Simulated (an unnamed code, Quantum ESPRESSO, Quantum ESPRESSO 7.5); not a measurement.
# 1T-PbF2, 1 layer: response to a perpendicular field

How does 1T-PbF2, 1 layer respond to a gate-like field without added charge?

Calculated with Quantum ESPRESSO 7.5; plane-wave DFT, vdW-DF-cx, GBRV ultrasoft pseudopotentials made under PBE (geometry and cross-check by the unnamed code with PAW datasets; geometry under PBE).

## (1) The structure

The cell holds 3 atoms: 2 F and 1 Pb. Its edges and angles: a = 2.749 Å, b = 2.749 Å, c = 19.357 Å, α = 90.0°, β = 90.0°, γ = 120.0°. It derives from PbF2. Vacuum lies along c.

This sheet is a model structure: its symmetry is held, and its stability is not tested here.

## (2) Relaxation with the unnamed code

The geometry comes first, from a plane-wave PAW code, so that the later runs on this slab share one structure.

File input.yaml:

```yaml
crystal:
  lattice:
    - [2.749142, 0.0, 0.0]
    - [-1.374571, 2.3808268106, 0.0]
    - [0.0, 0.0, 19.3573446259]
  atoms:
    - { symbol: F, position: [0.6666666667, 0.3333333333, 0.4391098141] }
    - { symbol: Pb, position: [0.0, 0.0, 0.5] }
    - { symbol: F, position: [0.3333333333, 0.6666666667, 0.5608901859] }
kpoints:
  mp_grid: { grid: [12, 12, 1] }
hamiltonian:
  xc: pbe
scf:
  occupations: { method: fermi_dirac, width: 0.05 }
  convergence: { dr2_threshold: 1.0e-08 }
efield:
  axis: 3
  dipole_correction: true
  ramp_position: 0.97
  ramp_width: 0.04
relax:
  f_tol: 0.01
  cell: { fix: [c, alpha, beta] }
output:
  write_potential: true
  write_density: true
  volumetric_format: npy
```

Launch:

```bash
dft run input.yaml --threads 4 --pin off --max-ram 8192MiB --backend cpu --events-out ev --progress --plain --runs-dir out
```

Numbers of over 12 decimals in the logs are rounded to 6 here.

Log:

```text
Warning: relax.cell: scf.convergence.dr2_threshold = 1e-8 eV is looser than the 3e-10 eV advised for a relaxation that steers and ends on the stress (1e-10 eV for each atom of the cell: 3). What an SCF threshold leaves in a stress goes as its square root, and in the free energy as the threshold itself, and one threshold admits the most on a small cell: [figures from the program's tests cut] Set scf.convergence.dr2_threshold to 3e-10 eV or tighter. The threshold is an SCF's pass mark: one that does not reach it within its budget of iterations ends unconverged, or closes short of it on a stop that the run arms, and scf.convergence.dr2_threshold's page says what that costs each kind of run
Engine: dft, aarch64-unknown-linux-gnu
Pseudopotentials: kind: paw
Pseudopotential: F, paw, valence charge 7, recommended cutoff 420 eV (normal), F.paw
Pseudopotential: Pb, paw, valence charge 14, recommended cutoff 420 eV (normal), Pb.paw
Functional definition: PBE
  parameter kappa = 0.804
  parameter beta = 0.066725
  exchange = pbe_x(kappa = kappa, mu = beta*pi^2/3)
  correlation = pbe_c(beta = beta)
Crystal: 3 atoms, lattice volume = 126.698 Å³
Basis set: ecut = 420 eV, 2483 PW (Γ), exchange–correlation on 40×40×270 points (8 copies of the dense FFT grid, shifted against one another)
Bands: 18, of which v1, the nominal top of the filled ones, is band 14 counted from 1 (13 counted from 0)
Symmetry: 6 space group operations
k-points: 19 of 144 (time reversal used)
Non-local potential: F, projectors of the file, l = 0: 2, l = 1: 2, l = 2: 1
Non-local potential: Pb, projectors of the file, l = 0: 2, l = 1: 2, l = 2: 2, l = 3: 2
PAW form: soft (Blöchl's): semilocal exchange-correlation on the pseudo side does not see the compensation charge
PAW one-centre angular grid: F, 110 points (default); XC on 64 Gauss nodes
PAW one-centre angular grid: Pb, 590 points (default); XC on 64 Gauss nodes
Initial density: superposition of atomic densities (neutral atoms: chi_scale 0, normalization atom), corrected by the library's trained network
Initial wavefunctions: pseudopotential atomic-orbital guess
Functional: x = pbe(κ = 0.804, μ = 0.219515), c = pbe(β = 0.066725)
SCF iter   1: F=—  HF=-13512.198789 eV  |F-HF|=—  |Δ(HF+E_count)|=         —  Δρ=1.38e-2  dr2=1.42e-1  ethr=1.77e-3  p=-0.000 e·Å  D=-3.59e-4 V/Å  ΔV_dip=0.01 eV  dr2_dipole=1.32e-7  V_vac-E_F(+/−)=2.93/2.92 eV  ⟨swp⟩=9.8  Hψ=2748  notcnv=0
efield: sawtooth ramp at fractional position 0.9700 (set: `efield.ramp_position`, or a place that a band, a saddle search or an elastic batch's reference lends), width 0.0400; the density the first Hamiltonian is built on has a dipole p = -0.000 e·Å; the dipole correction subtracts the counter field D = -3.59e-4 V/Å, which shifts the + side's vacuum level by +0.01 eV against the − side's; the planar-averaged density in the ramp window peaks in size at 7.4e-5 e/Å³
preconditioner: auto → LDOS  [metal: Δε(μ)=0.111 eV  Ē_g=20.343 eV  σ=0.050 eV  W_gap=0.47  n_scr=12 (ndim 8)  ℏωp=17.5 eV  f_vac=0.739  D(μ)=0.32/eV (n_scr^D=4)  β→1.0]
SCF iter   2: F=—  HF=-13512.197205 eV  |F-HF|=—  |Δ(HF+E_count)|=   1.58e-3  Δρ=1.14e-2  dr2=8.65e-2  ethr=5.09e-4  p=0.000 e·Å  D=9.24e-5 V/Å  ΔV_dip=-0.00 eV  dr2_dipole=6.11e-8  V_vac-E_F(+/−)=2.05/2.05 eV  ⟨swp⟩=3.9  Hψ=1045  notcnv=0
SCF iter   3: F=—  HF=-13512.168123 eV  |F-HF|=—  |Δ(HF+E_count)|=   2.91e-2  Δρ=7.96e-4  dr2=5.96e-4  ethr=3.09e-4  p=-0.000 e·Å  D=-2.44e-5 V/Å  ΔV_dip=0.00 eV  dr2_dipole=2.20e-9  V_vac-E_F(+/−)=2.52/2.52 eV  ⟨swp⟩=4.0  Hψ=967  notcnv=0
SCF iter   4: F=—  HF=-13512.168032 eV  |F-HF|=—  |Δ(HF+E_count)|=   9.10e-5  Δρ=3.07e-4  dr2=7.26e-5  ethr=2.13e-6  p=0.000 e·Å  D=1.32e-5 V/Å  ΔV_dip=-0.00 eV  dr2_dipole=1.90e-9  V_vac-E_F(+/−)=2.47/2.47 eV  ⟨swp⟩=3.8  Hψ=891  notcnv=0
SCF iter   5: F=—  HF=-13512.168023 eV  |F-HF|=—  |Δ(HF+E_count)|=   8.98e-6  Δρ=6.60e-5  dr2=2.86e-6  ethr=2.59e-7  p=-0.000 e·Å  D=-5.43e-6 V/Å  ΔV_dip=0.00 eV  dr2_dipole=5.18e-10  V_vac-E_F(+/−)=2.47/2.47 eV  ⟨swp⟩=3.3  Hψ=777  notcnv=0
SCF iter   6: F=—  HF=-13512.168026 eV  |F-HF|=—  |Δ(HF+E_count)|=   3.20e-6  Δρ=2.62e-5  dr2=4.40e-7  ethr=1.02e-8  p=0.000 e·Å  D=1.43e-5 V/Å  ΔV_dip=-0.00 eV  dr2_dipole=1.90e-9  V_vac-E_F(+/−)=2.47/2.47 eV  ⟨swp⟩=3.5  Hψ=739  notcnv=0
SCF iter   7: F=—  HF=-13512.168026 eV  |F-HF|=—  |Δ(HF+E_count)|=   2.33e-8  Δρ=8.33e-6  dr2=5.19e-8  ethr=1.57e-9  p=-0.000 e·Å  D=-8.51e-6 V/Å  ΔV_dip=0.00 eV  dr2_dipole=8.93e-10  V_vac-E_F(+/−)=2.47/2.47 eV  ⟨swp⟩=2.9  Hψ=670  notcnv=0
SCF iter   8: F=-13512.168026 eV  HF=-13512.168026 eV  |F-HF|=2.05e-9  |Δ(HF+E_count)|=   4.32e-9  Δρ=1.67e-6  dr2=3.19e-9  ethr=3.57e-11  p=0.000 e·Å  D=5.34e-6 V/Å  ΔV_dip=-0.00 eV  dr2_dipole=2.01e-10  V_vac-E_F(+/−)=2.47/2.47 eV  ⟨swp⟩=12.8  Hψ=3099  notcnv=0
SCF 1 converged in 8 iterations: F = -13512.168026 eV  dr2 = 3.19e-9
  greatest PAW one-centre occupation: 0.994 electrons in one spin orbital (limit 2), on the Pb atom at site 1 (counted from 0), in its partial waves of l = 2
relax step   1: F+E_penalty+E_count = -13512.16802583 eV  Δ(F+E_penalty+E_count) = +0.000e0 eV  max|allowed force component| = 1.525e1 eV/Å  Δτ_max = 0.0000 Å  P = +51.035 GPa  Ω = 126.698 Å³  fix = [c, alpha, beta]  reactions: c +45.445 GPa  (8 SCF iters, accepted)
Crystal: 3 atoms, lattice volume = 133.816 Å³
Basis set: ecut = 420 eV, 2645 PW (Γ), exchange–correlation on 40×40×270 points (8 copies of the dense FFT grid, shifted against one another)
Initial density: handed on by an earlier stage of this run
Initial wavefunctions: those handed on with the density
iter 1 solved again at ethr=2.18e-3 eV; its pass at ethr=3.10e-3 eV (dr2=6.10e-1 eV) is discarded
SCF iter   1: F=—  HF=-13518.410206 eV  |F-HF|=—  |Δ(HF+E_count)|=         —  Δρ=1.98e-2  dr2=6.10e-1  ethr=2.18e-3  p=0.000 e·Å  D=1.10e-5 V/Å  ΔV_dip=-0.00 eV  dr2_dipole=4.61e-10  V_vac-E_F(+/−)=4.09/4.09 eV  ⟨swp⟩=1.0  Hψ=2954  notcnv=0
efield: sawtooth ramp at fractional position 0.9700 (set: `efield.ramp_position`, or a place that a band, a saddle search or an elastic batch's reference lends), width 0.0400; the density the first Hamiltonian is built on has a dipole p = 0.000 e·Å; the dipole correction subtracts the counter field D = 1.10e-5 V/Å, which shifts the + side's vacuum level by -0.00 eV against the − side's; the planar-averaged density in the ramp window peaks in size at 4.4e-6 e/Å³
[...]
relax step  22: F+E_penalty+E_count = -13524.29516001 eV  Δ(F+E_penalty+E_count) = -8.235e-4 eV  max|allowed force component| = 1.329e-3 eV/Å  Δτ_max = 0.0175 Å  P = +0.040 GPa  Ω = 264.857 Å³  energy of the carried Pulay correction = -1.957e-3 eV  fix = [c, alpha, beta]  reactions: c +0.000 GPa  (7 SCF iters, accepted)
relax step  23: F+E_penalty+E_count = -13524.29458453 eV  Δ(F+E_penalty+E_count) = +5.755e-4 eV  max|allowed force component| = 8.132e-4 eV/Å  Δτ_max = 0.0076 Å  P = +0.004 GPa  Ω = 266.127 Å³  energy of the carried Pulay correction = -2.790e-3 eV  fix = [c, alpha, beta]  reactions: c +0.004 GPa  (6 SCF iters, accepted)
iter 1 solved again at ethr=3.32e-8 eV; its pass at ethr=3.10e-3 eV (dr2=9.31e-6 eV) is discarded
SCF iter   1: F=—  HF=-13524.297204 eV  |F-HF|=—  |Δ(HF+E_count)|=         —  Δρ=8.03e-5  dr2=2.43e-6  ethr=3.32e-8  p=-0.000 e·Å  D=-6.18e-6 V/Å  ΔV_dip=0.00 eV  dr2_dipole=6.03e-11  V_vac-E_F(+/−)=5.21/5.21 eV  ⟨swp⟩=4.4  Hψ=3228  notcnv=0
efield: sawtooth ramp at fractional position 0.9700 (set: `efield.ramp_position`, or a place that a band, a saddle search or an elastic batch's reference lends), width 0.0400; the density the first Hamiltonian is built on has a dipole p = -0.000 e·Å; the dipole correction subtracts the counter field D = -6.18e-6 V/Å, which shifts the + side's vacuum level by +0.00 eV against the − side's; the planar-averaged density in the ramp window peaks in size at 3.6e-7 e/Å³
preconditioner: auto → Resta (q_TF=auto, 1.875 Å⁻¹)  ε∞=1.6  [insulator: Δε(μ)=3.462 eV  Ē_g=16.034 eV  σ=0.050 eV  W_gap=1.00  n_scr=28 (ndim 8)  ℏωp=12.0 eV  f_vac=0.767  D(μ)=0.00/eV (n_scr^D=0)  ε∞_Penn≈1.6  vacuum switching on, ρ_ref=1.9e-2 e/Å³]
SCF iter   2: F=—  HF=-13524.297339 eV  |F-HF|=—  |Δ(HF+E_count)|=   1.35e-4  Δρ=3.55e-5  dr2=1.02e-6  ethr=8.66e-9  p=-0.000 e·Å  D=-9.26e-6 V/Å  ΔV_dip=0.00 eV  dr2_dipole=4.51e-11  V_vac-E_F(+/−)=5.21/5.21 eV  ⟨swp⟩=2.0  Hψ=608  notcnv=0
SCF iter   3: F=—  HF=-13524.297400 eV  |F-HF|=—  |Δ(HF+E_count)|=   6.04e-5  Δρ=1.99e-5  dr2=2.01e-7  ethr=3.64e-9  p=-0.000 e·Å  D=-6.47e-6 V/Å  ΔV_dip=0.00 eV  dr2_dipole=4.63e-11  V_vac-E_F(+/−)=5.21/5.21 eV  ⟨swp⟩=2.0  Hψ=456  notcnv=0
iter 4 met the thresholds in force, and the SCF goes on: an eigenvalue changes by 3.51 meV, over its tolerance of 3.16 meV (output.eigenvalues, Limitations)
SCF iter   4: F=-13524.297430 eV  HF=-13524.297429 eV  |F-HF|=4.73e-7  |Δ(HF+E_count)|=   2.94e-5  Δρ=1.48e-6  dr2=2.03e-9  ethr=3.57e-11  p=-0.000 e·Å  D=-8.86e-6 V/Å  ΔV_dip=0.00 eV  dr2_dipole=2.38e-11  V_vac-E_F(+/−)=5.21/5.21 eV  ⟨swp⟩=11.2  Hψ=2922  notcnv=0
iter 5 met the thresholds in force, and the SCF goes on: an eigenvalue changes by 7.66 meV, over its tolerance of 3.16 meV (output.eigenvalues, Limitations)
SCF iter   5: F=-13524.297430 eV  HF=-13524.297430 eV  |F-HF|=3.24e-8  |Δ(HF+E_count)|=   4.38e-7  Δρ=1.23e-6  dr2=3.86e-9  ethr=7.25e-12  p=-0.000 e·Å  D=-5.09e-6 V/Å  ΔV_dip=0.00 eV  dr2_dipole=1.92e-10  V_vac-E_F(+/−)=5.21/5.21 eV  ⟨swp⟩=7.5  Hψ=2387  notcnv=0
Mixer restart at iter 5: flushing history
SCF iter   6: F=-13524.297430 eV  HF=-13524.297430 eV  |F-HF|=5.45e-8  |Δ(HF+E_count)|=   4.68e-8  Δρ=4.17e-6  dr2=5.38e-8  ethr=7.25e-12  p=-0.000 e·Å  D=-2.13e-5 V/Å  ΔV_dip=0.00 eV  dr2_dipole=3.47e-9  V_vac-E_F(+/−)=5.21/5.21 eV  ⟨swp⟩=3.1  Hψ=682  notcnv=0  κ⁻¹=1.0e0(r=1)
SCF iter   7: F=-13524.297430 eV  HF=-13524.297430 eV  |F-HF|=7.09e-11  |Δ(HF+E_count)|=   1.13e-8  Δρ=1.39e-7  dr2=7.15e-11  ethr=7.25e-12  p=-0.000 e·Å  D=-6.89e-6 V/Å  ΔV_dip=0.00 eV  dr2_dipole=7.00e-12  V_vac-E_F(+/−)=5.21/5.21 eV  ⟨swp⟩=6.1  Hψ=2217  notcnv=0
SCF 24 converged in 7 iterations: F = -13524.297430 eV  dr2 = 7.15e-11
relax step  24: F+E_penalty+E_count = -13524.29742974 eV  Δ(F+E_penalty+E_count) = -2.845e-3 eV  max|allowed force component| = 1.071e-3 eV/Å  Δτ_max = 0.0000 Å  P = +0.010 GPa  Ω = 266.127 Å³  fix = [c, alpha, beta]  reactions: c +0.001 GPa  stress off target by 1.43e-2 GPa on what of the cell is left free  SCF on the basis re-selected at this cell (its energy is not comparable with the rows above)  (7 SCF iters)
basis re-selected at this cell: Δ(F+E_penalty+E_count) = -2.845e-3 eV, ΔP = +0.006 GPa vs the last step (what re-selecting the basis moved, of the pressure what is left beyond the Pulay correction that the steps carried, after the strain that the cell walked since its last selection, with what the two solves' SCF thresholds leave and, on support functions, any second-order correction that the steps lacked; it is no m [...]
WARN: The output density's exchange-correlation potential varies sharply where the density is thin. Do not read a vacuum level from v_tot or v_xc, or from such a field of the output density. On a cell that repeats whose density bears no net charge and no dipole along the vacuum's axis use v_es (v_loc + v_h of the components); under efield.dipole_correction with no amplitude use v_es + v_field, which holds any externa [...]
SCF converged after 7 iterations
an eigenvalue changed by more than its tolerance at an iteration that met the thresholds in force, so the SCF went on 2 times, its first undamped step at iteration 5: the last check found none over its tolerance
Free energy (F): -13524.297430 eV
Harris-Foulkes:  -13524.297430 eV  (|F-HF|=7.09e-11)
Internal energy: -13524.297430 eV  (E = F + TS)
E sigma→0 (E₀):  -13524.297430 eV
Fermi energy:    -2.820064 eV
Dipole field:    D = -0.000010 V/Å  (p = -0.000015 e·Å, saw-weighted, corrected)
Work function:   Φ+ = 5.2144 eV   Φ− = 5.2142 eV
Levels:          The Fermi level and band energies are counted from a zero that moves with the ramp; work functions are not
--- Per-component energies (eV) ---
  E_band       = -395.687076
  E_kinetic    = 697.028813
  E_local      = -14278.351863  (includes V_loc(G=0)·N_el)
  E_nonlocal   = 496.969039
  E_hartree    = 6742.436501
  E_xc         = -380.956304
  E_vxc        = -337.201267  (∫ρ·V_xc dr)
  E_paw        = -10801.971047  (= ΣΔE_a)
  E_vpaw       = -459.008878  (= ΣTr[D̂ρ^β])
  E_aug_tail   = 0.004111  (compensation charges beyond the density's cutoff)
  E_efield     = 0.000000  (sawtooth field / dipole correction)
  E_vefield    = 0.000054  (∫n·V_field dr)
  E_ewald      = 4000.543320
  E_smearing   = -0.000000  (= −TS)
  E_closure    = -0.000000  (closes the sum)
  Σ components = -13524.297430   (vs F -13524.297430, Δ=0.00e0)
--- Forces (eV/Å), atoms counted from 1 ---
  atom   1  F      0.00000000     0.00000000    -0.00106967
  atom   2  Pb    -0.00000000    -0.00000000     0.00010388
  atom   3  F      0.00000000    -0.00000000     0.00096875
  max |Σ_I F_I| component: 2.96e-6 eV/Å
--- Stress (GPa, compression-positive) ---
        0.014337       0.000000      -0.000000
        0.000000       0.014337      -0.000000
       -0.000000      -0.000000       0.000799
  P = ⅓ Tr σ = 0.0098 GPa (0.098 kbar)
--- Band table (eV; the first three rows and the last of 19) ---
  k-point 0: bands = [... 10 lower, -6.7537, -6.7537, -6.4137, -5.9721, -1.1309, 1.9623, 2.4819, 2.7351]
  k-point 1: bands = [... 10 lower, -6.7292, -6.6850, -6.3814, -5.8850, -1.0317, 1.9493, 2.5671, 2.6061]
  k-point 2: bands = [... 10 lower, -6.6901, -6.5988, -6.3356, -5.6497, -0.7625, 1.6615, 2.5686, 2.8202]
  k-point 18: bands = [... 10 lower, -7.0814, -6.2847, -6.2846, -4.5929, 0.8597, 1.5474, 1.5474, 5.3539]
--- Relaxed structure (20 steps of the walk, 19 accepted, 4 SCFs on fresh bases) ---
  F+E_penalty+E_count = -13524.29742974 eV   max|allowed force component| = 1.071e-3 eV/Å   (the final SCF, on the basis selected at the relaxed cell)
  cell:  # Å, volume = 266.1272 Å³
    - [3.984341, 0, 0]
    - [-1.992170, 3.450540, 0]
    - [0, 0, 19.3573446259]
  atoms:
    - { symbol: F, position: [0.666667, 0.333333, 0.448538] }
    - { symbol: Pb, position: [0, 0, 0.499999] }
    - { symbol: F, position: [0.333333, 0.666667, 0.551463] }
```

Run time: 67 s. Hardware: 4 threads of Arm Neoverse N1, shared host; peak memory 0.62 GiB.

Relaxation path (22 of 24):

```csv
step,energy less that of the first step (eV),largest force component (eV/Å),pressure (GPa),volume (Å³)
1,0.0000,15.2458,51.04,126.70
2,-5.9946,6.9656,26.71,133.82
3,-8.6386,2.8986,13.18,146.77
4,-9.7268,1.1152,6.02,160.34
5,-10.1404,0.2846,1.13,174.89
6,-10.1672,0.0411,-0.61,180.51
8,-10.1683,0.0003,-0.54,179.82
9*,-10.8522,0.0270,3.68,179.82
10,-11.2818,0.0167,2.67,195.23
11,-11.5620,0.1380,1.27,211.02
12,-11.6839,0.1385,-0.01,227.26
13,-11.6866,0.0662,-0.33,232.59
14,-11.6884,0.0679,0.03,231.31
15,-11.6886,0.0011,-0.15,231.93
16*,-11.9518,0.0126,1.16,231.93
17,-12.0242,0.0061,0.83,240.58
19,-12.0770,0.0094,-0.09,263.04
20,-12.0795,0.0025,-0.01,261.64
21*,-12.1263,0.0005,0.14,261.64
22,-12.1271,0.0013,0.04,264.86
23,-12.1266,0.0008,0.00,266.13
24*,-12.1294,0.0011,0.01,266.13
```

Relaxation steps marked * repeat the geometry before them on a plane-wave basis chosen anew for their cell, so energy and pressure can jump there. Other such steps can lie between the rows shown. Relaxation step 14 was tried and not accepted.

```csv
cell as run,before,after,change
a (Å),2.749,3.984,+44.9 %
b (Å),2.749,3.984,+44.9 %
```

The atoms that moved most (Å, along periodic axes as changes of fractional coordinates times the final cell, across vacuum about the mean position):

```csv
atom,dx,dy,dz,length
F1,0.000,0.000,0.183,0.183
F3,0.000,0.000,-0.182,0.182
```

The relaxed structure:

```xyz
3
Lattice="3.9843 0.0000 0.0000 -1.9922 3.4505 0.0000 0.0000 0.0000 19.3573" Properties=species:S:1:pos:R:3
F     1.9922    1.1502    8.6825
Pb    0.0000    0.0000    9.6787
F     0.0000    2.3004   10.6749
```

This step gave:

| Item | Value |
| --- | --- |
| free energy | -13524.2974 eV |
| Fermi energy | -2.820 eV |
| gap by band count | 3.462 eV |
| symmetry operations | 6 |
| dipole along the normal | -1.47e-5 e·Å |
| vacuum level at the upper face over a Fermi level inside the gap | 5.214 eV |
| vacuum level at the lower face over a Fermi level inside the gap | 5.214 eV |

(Part 1 of 6 ends here.)

[Logs are printed without paths, hosts, clocks, repeated set-up lines and the standing remarks that a program may print on its own settings, such as how far it seeks lower states.]

[Hosts, paths, dates, database ids (printed as entryN), source tags and the programs' standing remarks are cut or masked in the printed files.]

[Maps of the electrostatic potential energy from the unnamed code leave out the sawtooth potential of an applied field or a dipole correction, so their vacuum need not be flat; planar profiles and work functions include it.]
